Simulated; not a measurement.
# MoSi2N4/MoSi2N4 (MoSi2N4 type multilayer): the gap up the ladder of methods

Aim: the gap of MoSi2N4/MoSi2N4 (MoSi2N4 type multilayer) at several levels of theory on one structure, with the time that each takes.

Calculated with an electronic-structure code; density functionals, hybrids and G0W0, plane waves, PAW.

### 1. The structure

The cell holds 14 atoms: 2 Mo, 8 N and 4 Si. Its edges and angles: a = 2.879 Å, b = 2.879 Å, c = 56.400 Å, α = 90.0°, β = 90.0°, γ = 120.0°. It derives from Mo1N4Si2. Regions: layer 1 (MoSi2N4), 7 atoms (1 Mo, 4 N and 2 Si); layer 2 (MoSi2N4), 7 atoms (1 Mo, 4 N and 2 Si). Vacuum lies along c.

Coordinates:

```cif
data_structure
_symmetry_space_group_name_H-M 'P 1'
_symmetry_Int_Tables_number 1
_cell_length_a 2.8792
_cell_length_b 2.8792
_cell_length_c 56.4000
_cell_angle_alpha 90.000
_cell_angle_beta 90.000
_cell_angle_gamma 120.000
_cell_volume 404.91
loop_
_atom_site_label
_atom_site_type_symbol
_atom_site_fract_x
_atom_site_fract_y
_atom_site_fract_z
_atom_site_occupancy
Mo1 Mo 0.00000 0.00000 0.41475 1
N2 N 0.33333 0.66667 0.43660 1
N3 N 0.33333 0.66667 0.39288 1
Si4 Si 0.33333 0.66667 0.46734 1
Si5 Si 0.33333 0.66667 0.36211 1
N6 N 0.66667 0.33333 0.47621 1
N7 N 0.66667 0.33333 0.35305 1
Mo8 Mo 0.00000 0.00000 0.58525 1
N9 N 0.66667 0.33333 0.60712 1
N10 N 0.66667 0.33333 0.56340 1
Si11 Si 0.66667 0.33333 0.63789 1
Si12 Si 0.66667 0.33333 0.53266 1
N13 N 0.33333 0.66667 0.64695 1
N14 N 0.33333 0.66667 0.52379 1
```

The structure was relaxed with PBEsol-D3(BJ). At the settings of the band run the largest force is still 0.09 eV/Å. The runs that relaxed it are not among those shown. The Coulomb interaction is cut off across the vacuum.

The logs state that the PAW files were generated under PBE.

### 2. PBEsol on the 9×9×1 mesh

Levels along a band path and on the mesh show where this functional puts the band edges.

This step: DFT, PBEsol, plane waves, PAW; PAW set soft_1.

input.yaml

```yaml
crystal:
  lattice:
    - [2.8792076796, 0.0, 0.0]
    - [-1.4396038398, 2.4934669933, 0.0]
    - [0.0, 0.0, 56.4]
  atoms:
    - { symbol: Mo, position: [0.0, 0.0, 0.4147479576] }
    - { symbol: "N", position: [0.3333333333, 0.6666666667, 0.4366006737] }
    - { symbol: "N", position: [0.3333333333, 0.6666666667, 0.3928771717] }
    - { symbol: Si, position: [0.3333333333, 0.6666666667, 0.4673375125] }
    - { symbol: Si, position: [0.3333333333, 0.6666666667, 0.362112099] }
    - { symbol: "N", position: [0.6666666667, 0.3333333333, 0.476213252] }
    - { symbol: "N", position: [0.6666666667, 0.3333333333, 0.353048852] }
    - { symbol: Mo, position: [0.0, 0.0, 0.5852520424] }
    - { symbol: "N", position: [0.6666666667, 0.3333333333, 0.6071228283] }
    - { symbol: "N", position: [0.6666666667, 0.3333333333, 0.5633993263] }
    - { symbol: Si, position: [0.6666666667, 0.3333333333, 0.637887901] }
    - { symbol: Si, position: [0.6666666667, 0.3333333333, 0.5326624875] }
    - { symbol: "N", position: [0.3333333333, 0.6666666667, 0.646951148] }
    - { symbol: "N", position: [0.3333333333, 0.6666666667, 0.523786748] }
  periodic: [true, true, false]
kpoints:
  mp_grid: { grid: [9, 9, 1] }
  band_path:
    path:
      - [0, 0, 0]
      - [0.5, 0, 0]
      - [0.3333333333333, 0.3333333333333, 0]
      - [0, 0, 0]
    npoints: 10
hamiltonian:
  xc: pbesol
  pseudopotentials: { kind: paw, paw: { folder: soft_1 }, xc_functional: pbe }
scf:
  occupations: { method: fermi_dirac, width: 0.02 }
  n_extra_bands: 8
output:
  eigenvalues: true
  forces: true
  stress: true
  write_density: true
  write_potential: true
  elf: true
  volumetric_format: npy
```

On the command line:

```bash
$ dft run input.yaml --threads 2 --pin off --max-ram 92160MiB --backend cuda --events-out ev --progress --plain --runs-dir out --devices 1 --max-vram 13GiB
```

Numbers of over 12 decimals in the logs are rounded to 6 here.

The log of the run:

```text
scf.n_extra_bands = 8 over 42 filled bands (N_el = 84.0): the run solves 50 bands
GPUs: using 1 of 1 available (devices: 1).
Engine: dft, x86_64-unknown-linux-gnu
Pseudopotentials: kind: paw
Pseudopotential: Mo, paw, valence charge 14, recommended cutoff 420 eV (normal), soft_1/Mo.paw
Pseudopotential: N, paw, valence charge 5, recommended cutoff 420 eV (normal), soft_1/N.paw
Pseudopotential: Si, paw, valence charge 4, recommended cutoff 420 eV (normal), soft_1/Si.paw
Functional definition: PBEsol
  exchange = pbesol_x
  correlation = pbesol_c
device memory: the entry about to start is reckoned to put 4.1 GiB on a device that reports 42.4 GiB free (of which the cap on the GPU budget leaves the run 13.0 GiB)
GPU FFT provider: cuFFT
GPU libraries: cuBLAS 13.8.2, cuFFT 12.4.0, cuSOLVER 12.3.4
Crystal: 14 atoms, lattice volume = 404.907 Å³
Basis set: ecut = 420 eV, 7917 PW (Γ), exchange–correlation on 40×40×768 points (8 copies of the dense FFT grid, shifted against one another)
Bands: 50, of which v1, the nominal top of the filled ones, is band 42 counted from 1 (41 counted from 0)
Symmetry: 12 space group operations
Space group: P-3m1 (ITA 164), of the structure as read, at distance tolerance 7.4e-5 Å
k-points: 12 of 81
Non-local potential: Mo, projectors of the file, l = 0: 3, l = 1: 2, l = 2: 2, l = 3: 1
Non-local potential: N, projectors of the file, l = 0: 2, l = 1: 2, l = 2: 1
Non-local potential: Si, projectors of the file, l = 0: 2, l = 1: 2, l = 2: 1
PAW form: soft (Blöchl's): semilocal exchange-correlation on the pseudo side does not see the compensation charge
PAW frozen core: Mo, regenerated for the run's functional, and the local potential with it (the file was generated under x = pbe(κ = 0.804, μ = 0.219515), c = pbe(β = 0.066725))
PAW frozen core: N, regenerated for the run's functional, and the local potential with it (the file was generated under x = pbe(κ = 0.804, μ = 0.219515), c = pbe(β = 0.066725))
PAW frozen core: Si, regenerated for the run's functional, and the local potential with it (the file was generated under x = pbe(κ = 0.804, μ = 0.219515), c = pbe(β = 0.066725))
PAW one-centre angular grid: Mo, 590 points (default); XC on 64 Gauss nodes
PAW one-centre angular grid: N, 110 points (default); XC on 64 Gauss nodes
PAW one-centre angular grid: Si, 110 points (default); XC on 64 Gauss nodes
Initial density: superposition of atomic densities (neutral atoms: chi_scale 0, normalization atom)
Initial wavefunctions: pseudopotential atomic-orbital guess
GPU buffer pool allocated for 153600 grid points (all kernels)
GPU transforms: local potential and band sums: pruned to the plane-wave sphere, on 20×20×384
Functional: x = pbesol(κ = 0.804, μ = 0.123457), c = pbesol(β = 0.046)
SCF iter   1: F=—  HF=-15342.235583 eV  |F-HF|=—  |Δ(HF+E_count)|=         —  Δρ=1.19e-1  dr2=6.72e1  ethr=3.10e-3  ⟨swp⟩=14.7  Hψ=4882  notcnv=0
preconditioner: auto → Resta (q_TF=auto, 2.099 Å⁻¹)  ε∞=2.4  [insulator: Δε(μ)=1.997 eV  Ē_g=13.030 eV  σ=0.020 eV  W_gap=1.00  n_scr=36 (ndim 8)  ℏωp=15.2 eV  f_vac=0.643  D(μ)=0.00/eV (n_scr^D=0)  ε∞_Penn≈2.4  vacuum switching on, ρ_ref=1.2e-2 e/Å³]
SCF iter   2: F=—  HF=-15327.437195 eV  |F-HF|=—  |Δ(HF+E_count)|=    1.48e1  Δρ=6.35e-2  dr2=2.30e1  ethr=3.10e-3  ⟨swp⟩=6.6  Hψ=2414  notcnv=0  defer=24
SCF iter   3: F=—  HF=-15324.277220 eV  |F-HF|=—  |Δ(HF+E_count)|=    3.16e0  Δρ=2.41e-2  dr2=2.16e0  ethr=3.10e-3  ⟨swp⟩=5.0  Hψ=1726  notcnv=0  defer=27
SCF iter   4: F=—  HF=-15323.848931 eV  |F-HF|=—  |Δ(HF+E_count)|=   4.28e-1  Δρ=1.01e-2  dr2=2.34e-1  ethr=2.57e-3  ⟨swp⟩=3.1  Hψ=927  notcnv=0  defer=29
SCF iter   5: F=—  HF=-15323.857513 eV  |F-HF|=—  |Δ(HF+E_count)|=   8.58e-3  Δρ=3.57e-3  dr2=7.54e-2  ethr=2.79e-4  ⟨swp⟩=3.5  Hψ=1411  notcnv=0  defer=29
SCF iter   6: F=—  HF=-15323.846300 eV  |F-HF|=—  |Δ(HF+E_count)|=   1.12e-2  Δρ=1.27e-3  dr2=1.34e-2  ethr=8.98e-5  ⟨swp⟩=4.5  Hψ=1243  notcnv=0  defer=29
SCF iter   7: F=—  HF=-15323.846474 eV  |F-HF|=—  |Δ(HF+E_count)|=   1.74e-4  Δρ=8.91e-4  dr2=1.03e-2  ethr=1.60e-5  ⟨swp⟩=4.8  Hψ=1644  notcnv=0  defer=29
SCF iter   8: F=—  HF=-15323.845526 eV  |F-HF|=—  |Δ(HF+E_count)|=   9.48e-4  Δρ=5.40e-4  dr2=2.91e-3  ethr=1.23e-5  ⟨swp⟩=2.0  Hψ=780  notcnv=0  defer=30
SCF iter   9: F=—  HF=-15323.845244 eV  |F-HF|=—  |Δ(HF+E_count)|=   2.82e-4  Δρ=1.05e-4  dr2=8.98e-5  ethr=3.46e-6  ⟨swp⟩=3.2  Hψ=1190  notcnv=0  defer=30
SCF iter  10: F=—  HF=-15323.845412 eV  |F-HF|=—  |Δ(HF+E_count)|=   1.68e-4  Δρ=3.73e-5  dr2=7.25e-6  ethr=1.07e-7  ⟨swp⟩=3.2  Hψ=1402  notcnv=0  defer=30
SCF iter  11: F=—  HF=-15323.845411 eV  |F-HF|=—  |Δ(HF+E_count)|=   1.02e-6  Δρ=1.06e-5  dr2=2.98e-7  ethr=8.63e-9  ⟨swp⟩=3.5  Hψ=1327  notcnv=0  defer=30
SCF iter  12: F=—  HF=-15323.845411 eV  |F-HF|=—  |Δ(HF+E_count)|=   4.98e-8  Δρ=4.97e-6  dr2=1.18e-7  ethr=1.19e-10  ⟨swp⟩=32.8  Hψ=8850  notcnv=0
SCF iter  13: F=-15323.845411 eV  HF=-15323.845411 eV  |F-HF|=9.31e-9  |Δ(HF+E_count)|=  2.46e-10  Δρ=1.66e-6  dr2=1.46e-8  ethr=1.19e-10  ⟨swp⟩=15.2  Hψ=7103  notcnv=0
SCF 1 converged in 13 iterations: F = -15323.845411 eV  dr2 = 1.46e-8
[...]
device memory: the entry about to start is reckoned to put 2.9 GiB on a device that reports 43.2 GiB free (of which the cap on the GPU budget leaves the run 13.0 GiB)
NSCF: frozen V_eff on 31 k-points
WARN: The output density's exchange-correlation potential varies sharply where the density is thin. Do not read a vacuum level from v_tot or v_xc, or from such a field of the output density. On a cell that repeats whose density bears no net charge and no dipole along the vacuum's axis use v_es (v_loc + v_h of the components); under efield.dipole_correction with no amplitude use v_es + v_field, which holds any externa [...]
SCF converged after 13 iterations
Free energy (F): -15323.845411 eV
Harris-Foulkes:  -15323.845411 eV  (|F-HF|=9.31e-9)
Internal energy: -15323.845411 eV  (E = F + TS)
E sigma→0 (E₀):  -15323.845411 eV
Fermi energy:    -4.495688 eV
--- Per-component energies (eV) ---
  E_band       = -1638.547848
  E_kinetic    = 2076.996159
  E_local      = -714184.207036  (includes V_loc(G=0)·N_el)
  E_nonlocal   = 663.064048
  E_hartree    = 355770.658292
  E_xc         = -1056.811359
  E_vxc        = -1244.743878  (∫ρ·V_xc dr)
  E_paw        = -9286.340071  (= ΣΔE_a)
  E_vpaw       = -490.960898  (= ΣTr[D̂ρ^β])
  E_aug_tail   = 0.006970  (compensation charges beyond the density's cutoff)
  E_ewald      = 350692.017953
  E_core_change = 0.769633  (= ΣΔE_core)
  E_smearing   = -0.000000  (= −TS)
  E_closure    = -0.000000  (closes the sum)
  Σ components = -15323.845411   (vs F -15323.845411, Δ=0.00e0)
--- Forces (eV/Å), atoms counted from 1 ---
  atom   1  Mo    -0.00000000    -0.00000000    -0.03270740
  atom   2  N     -0.00000000    -0.00000000     0.00678013
  atom   3  N      0.00000000    -0.00000000    -0.02240145
  atom   4  Si    -0.00000000    -0.00000000     0.00217252
  atom   5  Si     0.00000000    -0.00000000    -0.08977726
  atom   6  N      0.00000000     0.00000000     0.00458110
  atom   7  N      0.00000000     0.00000000    -0.03790289
  atom   8  Mo    -0.00000000     0.00000000     0.03270740
  atom   9  N      0.00000000     0.00000000     0.02240145
  atom  10  N     -0.00000000     0.00000000    -0.00678013
  atom  11  Si     0.00000000     0.00000000     0.08977726
  atom  12  Si     0.00000000     0.00000000    -0.00217252
  atom  13  N     -0.00000000    -0.00000000     0.03790289
  atom  14  N     -0.00000000    -0.00000000    -0.00458110
  max |Σ_I F_I| component: 1.85e-17 eV/Å
--- 2D stress c σ (N/m, compression-positive) ---
        7.361707       0.000000       0.000000
        0.000000       7.361707       0.000000
        0.000000       0.000000       0.000000
  P = ½ c Tr σ = 7.3617 N/m
--- Band table (eV; the first three rows and the last of 12) ---
  k-point 0: bands = [... 38 lower, -8.0099, -7.3560, -5.4429, -5.3201, -2.5563, -2.5563, -2.5551, -2.5551, ... 4 higher]
  k-point 1: bands = [... 38 lower, -7.6917, -7.3252, -5.6940, -5.6415, -2.7530, -2.6720, -2.6004, -2.6000, ... 4 higher]
  k-point 2: bands = [... 38 lower, -7.8482, -7.4478, -6.4365, -6.4153, -2.6822, -2.6594, -2.6574, -2.5769, ... 4 higher]
  k-point 11: bands = [... 38 lower, -7.7392, -7.7392, -5.7866, -5.7866, -3.6435, -3.6435, -1.2086, -1.2086, ... 4 higher]
```

The job ended after 11 s (1 × NVIDIA H100 80GB HBM3 (shared by 6 runs) with 2 threads of AMD EPYC 7R13 (Zen 3), shared host; peak memory 1.1 GiB).

The column dr2 measures how far the density is from self-consistency, as an energy; F and HF (Harris–Foulkes) agree once it is small.

This step gave:

```yaml
filled_bands: 42
gap: 1.677 eV
valence_top_at: Γ
conduction_bottom_at: K
least_direct_gap: 2.143 eV
cell_height: 56.40 Å
thickness_between_outer_atoms: 16.58 Å
ionisation_potential_top_face: 5.320 eV
electron_affinity_top_face: 3.643 eV
```

Over mesh and path the gap is 1.677 eV, from k = Γ to k = (0.333, 0.333, 0.000). The least direct gap found is 2.143 eV, at k = (0.333, 0.333, 0.000). The program's warnings for this run: xc potential rough in thin density.

### 3. PBEsol+SOC on the 9×9×1 mesh

This run has two-component orbitals with spin-orbit coupling.

This step: DFT, PBEsol with spin-orbit coupling, plane waves, PAW; PAW set soft_1.

input.yaml, as its differences from that of step 2:

```diff
@@ -24,14 +24,13 @@
   band_path:
-    path:
-      - [0, 0, 0]
-      - [0.5, 0, 0]
-      - [0.3333333333333, 0.3333333333333, 0]
-      - [0, 0, 0]
-    npoints: 10
+    path: [[0.0, 0.0, 0.0], [0.5, 0.0, 0.0], [0.3333333333, 0.3333333333, 0.0]]
+    npoints: 1
 hamiltonian:
   xc: pbesol
-  pseudopotentials: { kind: paw, paw: { folder: soft_1 }, xc_functional: pbe }
+  pseudopotentials: { kind: paw_fr, paw: { folder: soft_1 }, xc_functional: pbe }
 scf:
-  occupations: { method: fermi_dirac, width: 0.02 }
-  n_extra_bands: 8
+  occupations: { method: fixed }
+  n_extra_bands: 16
+magnetization:
+  noncollinear: true
+  spin_orbit: true
 output:
@@ -40,5 +39 @@
   stress: true
-  write_density: true
-  write_potential: true
-  elf: true
-  volumetric_format: npy
```

The log of the run:

```text
[...]
GPUs: using 1 of 1 available (devices: 1).
[...]
non-collinear run that drives no moment, with spin-orbit: no starting moment large enough to seed its density (crystal.atoms[].spin), no starting occupations that ask for one, no magnetisation constraint and no magnetic field, so the semilocal B_xc is pinned to zero
[...]
GPU FFT provider: cuFFT
GPU libraries: cuBLAS 13.8.2, cuFFT 12.4.0, cuSOLVER 12.3.4
Crystal: 14 atoms, lattice volume = 404.907 Å³
Basis set: ecut = 420 eV, 7917 PW (Γ), exchange–correlation on 40×40×768 points (8 copies of the dense FFT grid, shifted against one another)
Bands: 100, of which v1, the nominal top of the filled ones, is band 84 counted from 1 (83 counted from 0)
Symmetry: 12 space group operations + 12 with time reversal
[...]
k-points: 12 of 81
[...]
atom  10  N     -0.00000000     0.00000000    -0.00680008
  atom  11  Si    -0.00000000     0.00000000     0.08948073
  atom  12  Si     0.00000000     0.00000000    -0.00187762
  atom  13  N      0.00000000    -0.00000000     0.03782675
  atom  14  N     -0.00000000    -0.00000000    -0.00457565
  max |Σ_I F_I| component: 4.63e-17 eV/Å
--- 2D stress c σ (N/m, compression-positive) ---
        7.350791       0.000000       0.000000
        0.000000       7.350791       0.000000
        0.000000       0.000000       0.000000
  P = ½ c Tr σ = 7.3508 N/m
--- Band table (eV; the first three rows and the last of 12) ---
  k-point 0: bands = [... 80 lower, -5.4427, -5.4427, -5.3201, -5.3201, -2.6052, -2.6052, -2.6041, -2.6041, ... 12 higher]
  k-point 1: bands = [... 80 lower, -5.6936, -5.6936, -5.6412, -5.6412, -2.7674, -2.7674, -2.6959, -2.6959, ... 12 higher]
  k-point 2: bands = [... 80 lower, -6.4355, -6.4355, -6.4144, -6.4144, -2.7166, -2.7166, -2.6787, -2.6787, ... 12 higher]
  k-point 11: bands = [... 80 lower, -5.8502, -5.8502, -5.7216, -5.7216, -3.6459, -3.6459, -3.6432, -3.6432, ... 12 higher]
[key lines of the parts left out:]
SCF converged after 12 iterations
Magnetization: |M| = 0.0000 μB,  M = (+0.0000, +0.0000, +0.0000) μB
Free energy (F): -15326.148115 eV
Fermi energy:    -5.320058 eV
```

Elapsed: 14 s, on 1 × NVIDIA H100 80GB HBM3 (shared by 6 runs) with 2 threads; peak memory 1.1 GiB; 14 s of CPU time.

Numbers from this step:

| Quantity | Value |
| --- | --- |
| gap | 1.674 eV |
| valence top at | Γ |
| conduction bottom at | K |
| least direct gap | 2.076 eV |
| cell height | 56.40 Å |
| thickness between outer atoms | 16.58 Å |
| ionisation potential (top face) | 5.320 eV |
| electron affinity (top face) | 3.646 eV |

Over mesh and listed points the gap is 1.674 eV, from k = Γ to k = (0.333, 0.333, 0.000). The least direct gap found is 2.076 eV, at k = (0.333, 0.333, 0.000). PBEsol+SOC against PBEsol: 1.674 − 1.677 = −0.003 eV, with the same mesh, set of files (read in its fully relativistic form for the spin-orbit run) and cutoff, and both edges at the same k points. The spin-orbit run sees mesh and listed points alone, so its gap is an upper bound: the coupling can move an edge off these points, and the change over the zone, its sign included where it is small, is not known.

### 4. HSE06 on the 9×9×1 mesh

HSE06 mixes in a quarter of exact exchange at short range.

This step: DFT, HSE06, plane waves, PAW; PAW set soft_1.

input.yaml, as its differences from that of step 3:

```diff
@@ -27,13 +27,8 @@
 hamiltonian:
-  xc: pbesol
-  pseudopotentials: { kind: paw_fr, paw: { folder: soft_1 }, xc_functional: pbe }
+  xc: hse06
+  pseudopotentials: { kind: paw, paw: { folder: soft_1 } }
 scf:
   occupations: { method: fixed }
-  n_extra_bands: 16
-magnetization:
-  noncollinear: true
-  spin_orbit: true
+  n_extra_bands: 8
 output:
   eigenvalues: true
-  forces: true
-  stress: true
```

The log of the run:

```text
[...]
GPUs: using 1 of 1 available (devices: 1).
[...]
davidson cushion auto → on  (no smearing: the cushion is to keep the highest requested band from converging to the state above it; pin scf.eigensolver.cushion to override)
[...]
GPU FFT provider: cuFFT
GPU libraries: cuBLAS 13.8.2, cuFFT 12.4.0, cuSOLVER 12.3.4
Crystal: 14 atoms, lattice volume = 404.907 Å³
Basis set: ecut = 420 eV, 7917 PW (Γ)
[...]
k-point 0: bands = [... 38 lower, -8.8623, -8.2384, -5.9631, -5.8482, -2.1686, -2.1686, -2.1674, -2.1674, ... 4 higher]
  k-point 1: bands = [... 38 lower, -8.5558, -8.2079, -6.2537, -6.2016, -2.3652, -2.2901, -2.2228, -2.2224, ... 4 higher]
  k-point 2: bands = [... 38 lower, -8.7382, -8.3371, -7.0459, -7.0267, -2.3224, -2.2961, -2.2940, -2.2223, ... 4 higher]
  k-point 11: bands = [... 38 lower, -8.6523, -8.6523, -6.2334, -6.2334, -3.6009, -3.6009, -0.6737, -0.6737, ... 4 higher]
  the weakly bound empty levels are not read free of the cell's end (exact_exchange)
[key lines of the parts left out:]
Free energy (F): -15545.818120 eV
Fermi energy:    -5.848185 eV
```

The job ended after 81 s (1 × NVIDIA H100 80GB HBM3 (shared by 6 runs) with 2 threads; peak memory 2.5 GiB; 2.1 min of CPU time).

This step gave:

- gap: 2.247 eV
- valence top at: Γ
- conduction bottom at: K
- least direct gap: 2.632 eV
- ionisation potential (top face): 5.848 eV
- electron affinity (top face): 3.601 eV
- exact-exchange fraction: 0.25

Over mesh and listed points the gap is 2.247 eV, from k = Γ to k = (0.333, 0.333, 0.000). The least direct gap found is 2.632 eV, at k = (0.333, 0.333, 0.000). HSE06 against PBEsol: 2.247 − 1.677 = +0.570 eV, with the same mesh, files and cutoff, and both edges at the same k points. The program's warnings for this run: metallic iterate.

(Part 1 of 2 ends here.)

[Paths, hosts, dates, memory and timing lines, banners, echoed tables and standing remarks are left out of the program output.]

[Logs are printed without paths, hosts, clocks, repeated set-up lines and the standing remarks that a program may print on its own settings, such as how far it seeks lower states.]

[Runs of the session that timed out or met a known fault of the program may be left out.]

[Cells called generated may have been cut or substituted from an entry of the Crystallography Open Database or the Materials Project.]

[Hosts, paths, dates, database ids (printed as entryN), source tags and the programs' standing remarks are cut or masked in the printed files.]
